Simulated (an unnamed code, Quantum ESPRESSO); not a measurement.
# Mode couplings of SnAs (Fm-3m) in a second program

Wanted: phonons, linewidths and couplings of SnAs (Fm-3m) from a second program.

Calculated with the unnamed code and Quantum ESPRESSO 7.5; DFT PBEsol, scalar-relativistic, plane waves, PAW, in the first sound run; inputs show where later runs differ.

## Step 1: Set-up

It takes space group Fm-3m (No. 225, cubic). The conventional cell has a = 5.681 Å, b = 5.681 Å, c = 5.681 Å, α = 90.00°, β = 90.00°, γ = 90.00°. Nearest to Sn lie 6 As at 2.84 Å. As has 6 Sn at 2.84 Å nearest. Farther neighbours are not listed.

As a file:

```cif
data_structure
_symmetry_space_group_name_H-M 'P 1'
_symmetry_Int_Tables_number 1
_cell_length_a 4.0171
_cell_length_b 4.0171
_cell_length_c 4.0171
_cell_angle_alpha 60.000
_cell_angle_beta 60.000
_cell_angle_gamma 60.000
_cell_volume 45.84
loop_
_atom_site_label
_atom_site_type_symbol
_atom_site_fract_x
_atom_site_fract_y
_atom_site_fract_z
_atom_site_occupancy
Sn1 Sn 0.00000 0.00000 0.00000 1
As2 As 0.50000 0.50000 0.50000 1
```

## Step 2: Relaxing cell and atoms

Lattice constant and positions set the bands and the force constants, so the cell is relaxed first.

Contents of input.yaml:

```yaml
crystal:
  lattice:
    - [0.0, 2.8405, 2.8405]
    - [2.8405, 0.0, 2.8405]
    - [2.8405, 2.8405, 0.0]
  atoms:
    - { symbol: Sn, position: [0.0, 0.0, 0.0] }
    - { symbol: As, position: [0.5, 0.5, 0.5] }
kpoints:
  mp_grid: { grid: [10, 10, 10] }
hamiltonian:
  xc: pbesol
scf:
  occupations: { method: gaussian, width: 0.1 }
output:
  forces: true
  stress: true
  eigenvalues: true
relax:
  adjacent_minimum: "off"
  f_tol: 0.005
  max_steps: 80
  cell: { stress_tol: 0.05 }
```

Command:

```
$ dft run input.yaml --threads 4 --pin off --max-ram 8192MiB --backend cpu --events-out ev --progress --plain --runs-dir out
```

Numbers of over 12 decimals in the logs are rounded to 6 here.

The program printed:

```text
[the first part of the log is left out]
  E_xc         = -458.392373
  E_vxc        = -176.762254  (∫ρ·V_xc dr)
  E_paw        = -5858.050542  (= ΣΔE_a)
  E_vpaw       = -123.463576  (= ΣTr[D̂ρ^β])
  E_aug_tail   = 0.000009  (compensation charges beyond the density's cutoff)
  E_ewald      = -3008.312975
  E_core_change = 1.251268  (= ΣΔE_core)
  E_smearing   = -0.004688  (= −TS)
  E_closure    = -0.000000  (closes the sum)
  Σ components = -10762.971934   (vs F -10762.971934, Δ=0.00e0)
--- Forces (eV/Å), atoms counted from 1 ---
  atom   1  Sn     0.00000000    -0.00000000    -0.00000000
  atom   2  As    -0.00000000     0.00000000     0.00000000
  max |Σ_I F_I| component: 4.93e-31 eV/Å
--- Stress (GPa, compression-positive) ---
       -0.042661      -0.000000      -0.000000
       -0.000000      -0.042661       0.000000
       -0.000000      -0.000000      -0.042661
  P = ⅓ Tr σ = -0.0427 GPa (-0.427 kbar)
--- Band table (eV; the first three rows and the last of 47) ---
  k-point 0: bands = ["-24.4959", "-24.4959", "-24.4894", "-24.4894", "-24.4894", "-10.4754", "-10.4754", "-10.4653", "-10.4653", "-10.4653", "-2.2090", "8.3555", "9.9249", "9.9249", "9.9249", "16.4996", "16.4996", "16.4996", "17.0242"]
  k-point 1: bands = ["-24.4959", "-24.4959", "-24.4893", "-24.4893", "-24.4893", "-10.4766", "-10.4766", "-10.4650", "-10.4636", "-10.4636", "-2.0884", "7.3959", "9.9379", "9.9379", "10.6473", "15.7687", "15.7687", "15.7755", "17.0299"]
  k-point 2: bands = ["-24.4957", "-24.4957", "-24.4892", "-24.4890", "-24.4890", "-10.4805", "-10.4805", "-10.4642", "-10.4581", "-10.4581", "-1.7333", "5.8732", "9.9926", "9.9926", "11.4257", "14.5713", "14.5713", "14.8261", "17.2000"]
  k-point 46: bands = ["-24.4961", "-24.4952", "-24.4891", "-24.4884", "-24.4877", "-10.5135", "-10.4736", "-10.4631", "-10.4487", "-10.4319", "0.6362", "4.0250", "5.8069", "6.5386", "11.1040", "14.0850", "15.9875", "17.9680", "19.4036"]
--- Relaxed structure (3 steps of the walk, 3 accepted, 1 SCFs on fresh bases) ---
  F+E_penalty+E_count = -10762.97193441 eV   max|allowed force component| = 6.574e-31 eV/Å   (the final SCF, on the basis selected at the relaxed cell)
  cell:  # Å, volume = 46.6652 Å³
    - [0, 2.857509, 2.857509]
    - [2.857509, 0, 2.857509]
    - [2.857509, 2.857509, 0]
  atoms:
    - { symbol: Sn, position: [0, 0, 0] }
    - { symbol: As, position: [0.5, 0.5, 0.5] }
```

Elapsed: 1.8 s, on 4 threads of Intel Xeon Platinum 8559C (Emerald Rapids), shared host; peak memory 0.45 GiB.

Relaxation path:

```
step  energy less that of the first step (eV)  largest force component (eV/Å)  pressure (GPa)  volume (Å³)
   1                                   0.0000                          0.0000            1.33        45.84
   2                                   0.0003                          0.0000           -1.23        47.46
   3                                  -0.0031                          0.0000           -0.04        46.67
   4                                  -0.0033                          0.0000           -0.04        46.67
```

The log counts 1 steps on a newly chosen plane-wave basis, not all of them marked here; energy and pressure can jump at such steps.

```
conventional cell, symmetrised  before  after  change
                         a (Å)   5.681  5.715  +0.6 %
                         b (Å)   5.681  5.715  +0.6 %
                         c (Å)   5.681  5.715  +0.6 %
              volume (Å³/atom)   22.92  23.33  +1.8 %
```

The relaxed structure:

```xyz
2
Lattice="0.0000 2.8575 2.8575 2.8575 0.0000 2.8575 2.8575 2.8575 0.0000" Properties=species:S:1:pos:R:3 pbc="T T T"
Sn    0.0000    0.0000    0.0000
As    2.8575    2.8575    2.8575
```

This step gave:

* pressure: -0.04266 GPa
* volume per atom: 23.33 Å³
* metallic on mesh: yes
* gap on the k-mesh: 0 eV

The largest force is now zero by symmetry and the largest stress component 0.043 GPa.

## Step 3: Second program, ground state

ph.x needs a tightly converged ground state on the same k mesh; the cell is that of the step before.

This step: DFT PBEsol, scalar-relativistic, plane waves, GBRV ultrasoft pseudopotentials (Quantum ESPRESSO 7.5).

Contents of pw.in:

```
&control
   calculation = 'scf'
   prefix = 'x'
   outdir = './tmp'
   pseudo_dir = './pseudo'
   tprnfor = .true.
   tstress = .true.
/
&system
   ibrav = 0
   nat = 2
   ntyp = 2
   ecutwfc = 45.0
   ecutrho = 360.0
   occupations = 'smearing'
   smearing = 'fd'
   degauss = 0.00734986
   nbnd = 19
/
&electrons
   conv_thr = 1.0d-11
   mixing_beta = 0.5
/
ATOMIC_SPECIES
 Sn    118.7100  Sn.upf
 As     74.9216  As.upf
CELL_PARAMETERS angstrom
     0.000000000    2.857509013    2.857509013
     2.857509013    0.000000000    2.857509013
     2.857509013    2.857509013    0.000000000
ATOMIC_POSITIONS crystal
 Sn     0.000000000   0.000000000   0.000000000
 As     0.500000000   0.500000000   0.500000000
K_POINTS automatic
 10 10 10 0 0 0
```

Command:

```
$ OMP_NUM_THREADS=1 mpirun -n 4 pw.x -nk 4 -in pw.in > pw.x.log
```

The program printed:

```text
Program PWSCF v.7.5

     This program is part of the open-source Quantum ESPRESSO suite
     for quantum simulation of materials; please cite
         "P. Giannozzi et al., J. Phys.:Condens. Matter 21 395502 (2009);
         "P. Giannozzi et al., J. Phys.:Condens. Matter 29 465901 (2017);
         "P. Giannozzi et al., J. Chem. Phys. 152 154105 (2020);
     in publications or presentations arising from this work. More details at

     Message from routine setup:
     using ibrav=0 with symmetry is DISCOURAGED, use correct ibrav instead

     G-vector sticks info
     --------------------
     sticks:   dense  smooth     PW     G-vecs:    dense   smooth      PW
     Sum        1429     733    223                36085    12891    2229

     Using Slab Decomposition

     bravais-lattice index     =            0
     lattice parameter (alat)  =       7.6366  a.u.
     unit-cell volume          =     314.9122 (a.u.)^3
     number of atoms/cell      =            2
     number of atomic types    =            2
     number of electrons       =        19.00
     number of Kohn-Sham states=           19
     kinetic-energy cutoff     =      45.0000  Ry
     charge density cutoff     =     360.0000  Ry
     scf convergence threshold =      1.0E-11
     mixing beta               =       0.5000
     number of iterations used =            8  plain     mixing
     Exchange-correlation= SLA  PW   PSX  PSC
                           (   1   4  10   8   0   0   0)

     celldm(1)=   7.636625  celldm(2)=   0.000000  celldm(3)=   0.000000
     celldm(4)=   0.000000  celldm(5)=   0.000000  celldm(6)=   0.000000

     crystal axes: (cart. coord. in units of alat)
               a(1) = (   0.000000   0.707107   0.707107 )
               a(2) = (   0.707107   0.000000   0.707107 )
               a(3) = (   0.707107   0.707107   0.000000 )

     reciprocal axes: (cart. coord. in units 2 pi/alat)
               b(1) = ( -0.707107  0.707107  0.707107 )
               b(2) = (  0.707107 -0.707107  0.707107 )
               b(3) = (  0.707107  0.707107 -0.707107 )

     PseudoPot. # 1 for Sn read from file:
     ./pseudo/Sn.upf
     Pseudo is Ultrasoft + core correction, Zval = 14.0
     Using radial grid of  891 points,  6 beta functions with:
                l(1) =   0
                l(2) =   0
                l(3) =   1
                l(4) =   1
                l(5) =   2
                l(6) =   2
     Q(r) pseudized with  8 coefficients,  rinner =    1.350   1.350   1.350
                                                       1.350   1.350

     PseudoPot. # 2 for As read from file:
     ./pseudo/As.upf
     Pseudo is Ultrasoft + core correction, Zval =  5.0
     Using radial grid of  875 points,  6 beta functions with:
                l(1) =   0
                l(2) =   0
                l(3) =   1
                l(4) =   1
                l(5) =   2
                l(6) =   2
     Q(r) pseudized with  8 coefficients,  rinner =    1.300   1.300   1.300
                                                       1.300   1.300

     atomic species   valence    mass     pseudopotential
     Sn               14.00   118.71000     Sn( 1.00)
     As                5.00    74.92160     As( 1.00)

     48 Sym. Ops., with inversion, found

   Cartesian axes

     site n.     atom                  positions (alat units)
         1        Sn     tau(   1) = (   0.0000000   0.0000000   0.0000000  )
         2        As     tau(   2) = (   0.7071068   0.7071068   0.7071068  )

     number of k points=    47  Fermi-Dirac smearing, width (Ry)=  0.0073
                       cart. coord. in units 2pi/alat
        k(    1) = (   0.0000000   0.0000000   0.0000000), wk =   0.0020000
        k(    2) = (   0.0707107   0.0707107  -0.0707107), wk =   0.0160000
        k(    3) = (   0.1414214   0.1414214  -0.1414214), wk =   0.0160000
        k(    4) = (   0.2121320   0.2121320  -0.2121320), wk =   0.0160000
        k(    5) = (   0.2828427   0.2828427  -0.2828427), wk =   0.0160000
        k(    6) = (  -0.3535534  -0.3535534   0.3535534), wk =   0.0080000
        k(    7) = (   0.1414214  -0.0000000   0.0000000), wk =   0.0120000
        k(    8) = (   0.2121320   0.0707107  -0.0707107), wk =   0.0480000
        k(    9) = (   0.2828427   0.1414214  -0.1414214), wk =   0.0480000
        k(   10) = (   0.3535534   0.2121320  -0.2121320), wk =   0.0480000
        k(   11) = (  -0.2828427  -0.4242641   0.4242641), wk =   0.0480000
        k(   12) = (  -0.2121320  -0.3535534   0.3535534), wk =   0.0480000
        k(   13) = (  -0.1414214  -0.2828427   0.2828427), wk =   0.0480000
        k(   14) = (  -0.0707107  -0.2121320   0.2121320), wk =   0.0480000
        k(   15) = (   0.0000000  -0.1414214   0.1414214), wk =   0.0240000
        k(   16) = (   0.2828427  -0.0000000   0.0000000), wk =   0.0120000
[...]
k(   40) = (   0.0000000  -0.2828427   0.4242641), wk =   0.0480000
        k(   41) = (  -0.1414214  -0.5656854   0.7071068), wk =   0.0480000
        k(   42) = (  -0.0707107  -0.4949747   0.6363961), wk =   0.0960000
        k(   43) = (  -0.0000000  -0.4242641   0.5656854), wk =   0.0480000
        k(   44) = (  -0.7071068   0.1414214   0.0000000), wk =   0.0240000
        k(   45) = (  -0.1414214  -0.4242641   0.7071068), wk =   0.0480000
        k(   46) = (  -0.0707107  -0.3535534   0.6363961), wk =   0.0480000
        k(   47) = (  -0.7071068   0.2828427   0.0000000), wk =   0.0240000

     Dense  grid:    36085 G-vectors     FFT dimensions: (  48,  48,  48)

     Smooth grid:    12891 G-vectors     FFT dimensions: (  36,  36,  36)

     Initial potential from superposition of free atoms

     starting charge      17.9997, renormalised to      19.0000
     Starting wfcs are   13 randomized atomic wfcs +    6 random wfcs

     Self-consistent Calculation

     iteration #  1     ecut=    45.00 Ry     beta= 0.50
     Davidson diagonalization with overlap
     ethr =  1.00E-02,  avg # of iterations =  8.2

     total energy              =    -198.65943787 Ry
     estimated scf accuracy    <       0.87034559 Ry

     iteration #  2     ecut=    45.00 Ry     beta= 0.50
     Davidson diagonalization with overlap
     ethr =  4.58E-03,  avg # of iterations =  2.0

     total energy              =    -198.89950701 Ry
     estimated scf accuracy    <       0.04475821 Ry

     iteration #  3     ecut=    45.00 Ry     beta= 0.50
     Davidson diagonalization with overlap
     ethr =  2.36E-04,  avg # of iterations =  3.1

[...]
estimated scf accuracy    <          4.3E-11 Ry

     iteration # 11     ecut=    45.00 Ry     beta= 0.50
     Davidson diagonalization with overlap
     ethr =  2.26E-13,  avg # of iterations =  2.1

     End of self-consistent calculation

          k = 0.0000 0.0000 0.0000 (  1639 PWs)   bands (ev):

   -11.9115 -11.9115 -11.8999 -11.8999 -11.8999  -3.6458   6.9188   8.4968
     8.4968   8.4968  15.0937  15.0937  15.0937  15.5874  15.5874  15.5874
    17.6318  18.4847  18.4847

          k = 0.0707 0.0707-0.0707 (  1606 PWs)   bands (ev):

   -11.9117 -11.9117 -11.8990 -11.8974 -11.8974  -3.5253   5.9609   8.5089
     8.5089   9.2151  14.3499  14.3499  14.3610  15.6167  15.8903  15.8903
    18.6577  19.4160  19.4160

          k = 0.1414 0.1414-0.1414 (  1606 PWs)   bands (ev):

   -11.9149 -11.9149 -11.8986 -11.8919 -11.8919  -3.1702   4.4373   8.5619
     8.5619   9.9898  13.1413  13.1413  13.4088  15.7965  16.6375  16.6375
    20.7977  21.3240  21.3240

          k = 0.2121 0.2121-0.2121 (  1609 PWs)   bands (ev):

   -11.9196 -11.9196 -11.8973 -11.8848 -11.8848  -2.6075   2.9261   8.6845
     8.6845  10.3313  12.0478  12.0478  12.6482  16.6729  17.7992  17.7992
    23.1568  23.5833  23.5833

          k = 0.2828 0.2828-0.2828 (  1601 PWs)   bands (ev):

   -11.9234 -11.9234 -11.8964 -11.8786 -11.8786  -1.9344   1.6478   8.8644
     8.8644  10.4114  11.2448  11.2448  12.1533  18.1375  19.3083  19.3083
    22.4262  23.5161  23.5161

          k =-0.3536-0.3536 0.3536 (  1622 PWs)   bands (ev):

   -11.9252 -11.9252 -11.8964 -11.8768 -11.8768  -1.5394   1.0456   8.9708
     8.9708  10.4202  10.9249  10.9249  11.9798  19.4052  20.6813  20.6813
    21.0502  21.8656  21.8656

          k = 0.1414-0.0000 0.0000 (  1591 PWs)   bands (ev):

   -11.9141 -11.9094 -11.9007 -11.8956 -11.8956  -3.4850   5.9044   8.1988
     8.1988   9.8507  13.0831  14.7778  14.9732  14.9732  16.5108  16.5108
    18.6318  18.7981  19.6635

          k = 0.2121 0.0707-0.0707 (  1595 PWs)   bands (ev):

   -11.9184 -11.9096 -11.9007 -11.8922 -11.8909  -3.2075   4.8407   7.9864
     8.1662  10.6052  11.8797  14.2256  14.4624  15.0168  17.0834  17.2731
    19.7380  20.3477  20.7780

          k = 0.2828 0.1414-0.1414 (  1603 PWs)   bands (ev):

[...]
21.7858  22.2208  23.0941

          k = 0.3536 0.2121-0.2121 (  1609 PWs)   bands (ev):

[...]
22.3489  23.1695  24.5217

          k =-0.2828-0.4243 0.4243 (  1609 PWs)   bands (ev):

[...]
21.1721  22.0707  24.0309

          k =-0.2121-0.3536 0.3536 (  1604 PWs)   bands (ev):

[...]
21.5573  23.3105  23.9512

          k =-0.1414-0.2828 0.2828 (  1605 PWs)   bands (ev):

[...]
22.1587  22.8554  24.8653

          k =-0.0707-0.2121 0.2121 (  1596 PWs)   bands (ev):

[...]
20.4565  22.0628  23.3039

          k = 0.0000-0.1414 0.1414 (  1592 PWs)   bands (ev):

[...]
19.2597  19.8789  21.1655

          k = 0.2828-0.0000 0.0000 (  1607 PWs)   bands (ev):

[...]
19.0710  20.3874  20.9351

          k = 0.3536 0.0707-0.0707 (  1604 PWs)   bands (ev):

[...]
k = 0.4243 0.1414-0.1414 (  1608 PWs)   bands (ev):

[...]
k =-0.2121-0.4950 0.4950 (  1596 PWs)   bands (ev):

[...]
k =-0.1414-0.4243 0.4243 (  1596 PWs)   bands (ev):

[...]
k =-0.0707-0.3536 0.3536 (  1598 PWs)   bands (ev):

[...]
k = 0.0000-0.2828 0.2828 (  1608 PWs)   bands (ev):

[...]
k = 0.4243 0.0000-0.0000 (  1612 PWs)   bands (ev):

[...]
k = 0.4950 0.0707-0.0707 (  1612 PWs)   bands (ev):

[...]
k =-0.1414-0.5657 0.5657 (  1613 PWs)   bands (ev):

[...]
k =-0.0707-0.4950 0.4950 (  1605 PWs)   bands (ev):

[...]
k =-0.0000-0.4243 0.4243 (  1604 PWs)   bands (ev):

[...]
k = 0.5657-0.0000 0.0000 (  1608 PWs)   bands (ev):

[...]
k =-0.0707-0.6364 0.6364 (  1616 PWs)   bands (ev):

[...]
k = 0.0000-0.5657 0.5657 (  1604 PWs)   bands (ev):

[...]
k =-0.7071 0.0000 0.0000 (  1588 PWs)   bands (ev):

[...]
k = 0.2828 0.1414 0.0000 (  1593 PWs)   bands (ev):

[...]
k = 0.3536 0.2121-0.0707 (  1605 PWs)   bands (ev):

[...]
k =-0.2828-0.4243 0.5657 (  1604 PWs)   bands (ev):

[...]
k =-0.2121-0.3536 0.4950 (  1600 PWs)   bands (ev):

[...]
k = 0.4243 0.1414-0.0000 (  1603 PWs)   bands (ev):

[...]
k =-0.2121-0.4950 0.6364 (  1609 PWs)   bands (ev):

[...]
k =-0.1414-0.4243 0.5657 (  1606 PWs)   bands (ev):

[...]
k =-0.0707-0.3536 0.4950 (  1608 PWs)   bands (ev):

[...]
k = 0.0000-0.2828 0.4243 (  1599 PWs)   bands (ev):

[...]
21.2686  22.6894  26.4891

          k =-0.1414-0.5657 0.7071 (  1621 PWs)   bands (ev):

[...]
22.6600  23.0705  24.9000

          k =-0.0707-0.4950 0.6364 (  1616 PWs)   bands (ev):

[...]
22.9657  23.7418  25.2944

          k =-0.0000-0.4243 0.5657 (  1606 PWs)   bands (ev):

[...]
23.0283  24.4507  25.6425

          k =-0.7071 0.1414 0.0000 (  1616 PWs)   bands (ev):

   -11.9569 -11.9086 -11.8999 -11.8704 -11.8659  -0.9125   3.3021   3.8774
     5.8793   7.4671  12.9265  15.4085  17.3670  18.1307  20.9417  22.2359
    23.5859  23.7567  25.0499

          k =-0.1414-0.4243 0.7071 (  1616 PWs)   bands (ev):

   -11.9430 -11.9099 -11.8966 -11.8819 -11.8695  -1.0861   2.3181   5.2657
     5.4478   9.8213  12.1791  14.6783  16.2725  17.6246  18.5649  21.8239
    22.2623  24.0910  25.1732

          k =-0.0707-0.3536 0.6364 (  1596 PWs)   bands (ev):

   -11.9431 -11.9101 -11.8895 -11.8884 -11.8674  -0.8652   2.2205   4.9706
     5.1467  10.4430  11.6113  15.6438  15.7364  17.8637  18.0830  22.7375
    22.9563  23.4843  25.0631

          k =-0.7071 0.2828 0.0000 (  1612 PWs)   bands (ev):

   -11.9475 -11.9073 -11.8972 -11.8823 -11.8659  -0.7967   2.5791   4.3668
     5.0997   9.6688  12.6516  14.5669  16.5592  17.9883  19.0767  22.8171
    23.7058  24.1004  24.4731

     the Fermi energy is     9.6381 ev

!    total energy              =    -198.90720445 Ry
     estimated scf accuracy    <          9.7E-13 Ry
     smearing contrib. (-TS)   =      -0.00183334 Ry
     internal energy E=F+TS    =    -198.90537111 Ry

     The total energy is F=E-TS. E is the sum of the following terms:
     one-electron contribution =     -59.55821584 Ry
     hartree contribution      =      42.46988058 Ry
     xc contribution           =     -73.86919555 Ry
     ewald contribution        =    -107.94784030 Ry

     convergence has been achieved in  11 iterations

     Forces acting on atoms (cartesian axes, Ry/au):

     atom    1 type  1   force =     0.00000000    0.00000000    0.00000000
     atom    2 type  2   force =     0.00000000    0.00000000   -0.00000000

     Total force =     0.000000     Total SCF correction =     0.000000

     Computing stress (Cartesian axis) and pressure

          total   stress  (Ry/bohr**3)                   (kbar)     P=       -9.39
  -0.00006384   0.00000000   0.00000000           -9.39        0.00        0.00
   0.00000000  -0.00006384   0.00000000            0.00       -9.39        0.00
   0.00000000   0.00000000  -0.00006384            0.00        0.00       -9.39

     Writing all to output data dir ./tmp/x.save/ :
     XML data file, charge density, pseudopotentials, collected wavefunctions

   JOB DONE.
```

Numbers from this step:

```
pressure : -0.9390 GPa
```

With these potentials, mesh and smearing the cell is at -0.94 GPa.

(Part 1 of 4 ends here.)

[Logs are printed without paths, hosts, clocks, repeated set-up lines and the standing remarks that a program may print on its own settings, such as how far it seeks lower states.]

[Hosts, paths, dates, database ids (printed as entryN), source tags and the programs' standing remarks are cut or masked in the printed files.]
